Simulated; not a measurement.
# arsenene bilayer, AB: gap against applied field, fitted and tested on a withheld row

System: arsenene bilayer, AB, 4 As in the cell. Cell as run: a = 3.669, b = 3.669, c = 22.926 Å, angles 90.0, 90.0, 120.0°, 4 atoms. From the study “Arsenene bilayer (AB) in a perpendicular field”.

Method: plane-wave DFT, PBE-D3(BJ), built-in PAW; response to a field along the normal, atoms held. Semilocal functionals give gaps that are too small, and excitons are not included. Spin-orbit coupling is left out.

The smaller of the gaps on the path and on the k-mesh, counted as 0 under 0.03 eV.

Computed values, one withheld:

```csv
applied field (V/Å),gap (eV)
-0.2,0.1110
-0.1,0.1108
0,?
0.1,0.1108
0.2,0.1110
0.35,0.1116
```

Q: What gap should the row at applied field = 0 V/Å hold? Fit a suitable law to the other rows.

**Law.** A field shifts band edges to first order where they sit on different layers and to second order through mixing, so the gap is fitted as a parabola in the field. In symbols, E_g = c0 + c1 F + c2 F², with gap in eV.

**Fit.** Least squares on 5 rows gives c0 = 0.110724, c1 = 1.3423e-5 and c2 = 0.0070821.

```csv
applied field (V/Å),computed,fit,computed − fit
-0.2,0.1110,0.11100,0.00000
-0.1,0.1108,0.11079,0.00001
0.1,0.1108,0.11080,0.00000
0.2,0.1110,0.11101,-0.00001
0.35,0.1116,0.11160,0.00000
```

The linear term is 1.3e-5 eV per V/Å and the quadratic one 0.00708 eV per (V/Å)².

**Prediction.** At applied field = 0 V/Å the law predicts 0.11072 eV. The computed value is 0.1107 eV, within one unit of its last digit of the prediction. The row lies between fitted rows, so this is an interpolation. The miss is of the size of the rounding of the printed values.

Measured cost of this study's runs, whether or not they are used above (PBE-D3(BJ), As, 4 atoms, k-mesh 18×18×1, cutoff 420 eV), all on 4 threads of Arm Neoverse N1, shared host:

| run | runs | wall time |
| --- | --- | --- |
| SCF, bands and DOS | 2 | 41 to 46 s each |
| SCF and bands | 4 | 26 to 29 s each |

[Logs are printed without paths, hosts, clocks, repeated set-up lines and the standing remarks that a program may print on its own settings, such as how far it seeks lower states.]

[Hosts, paths, dates, database ids (printed as entryN), source tags and the programs' standing remarks are cut or masked in the printed files.]

[Maps of the electrostatic potential energy from the program leave out the sawtooth potential of an applied field or a dipole correction, so their vacuum need not be flat; planar profiles and work functions include it.]
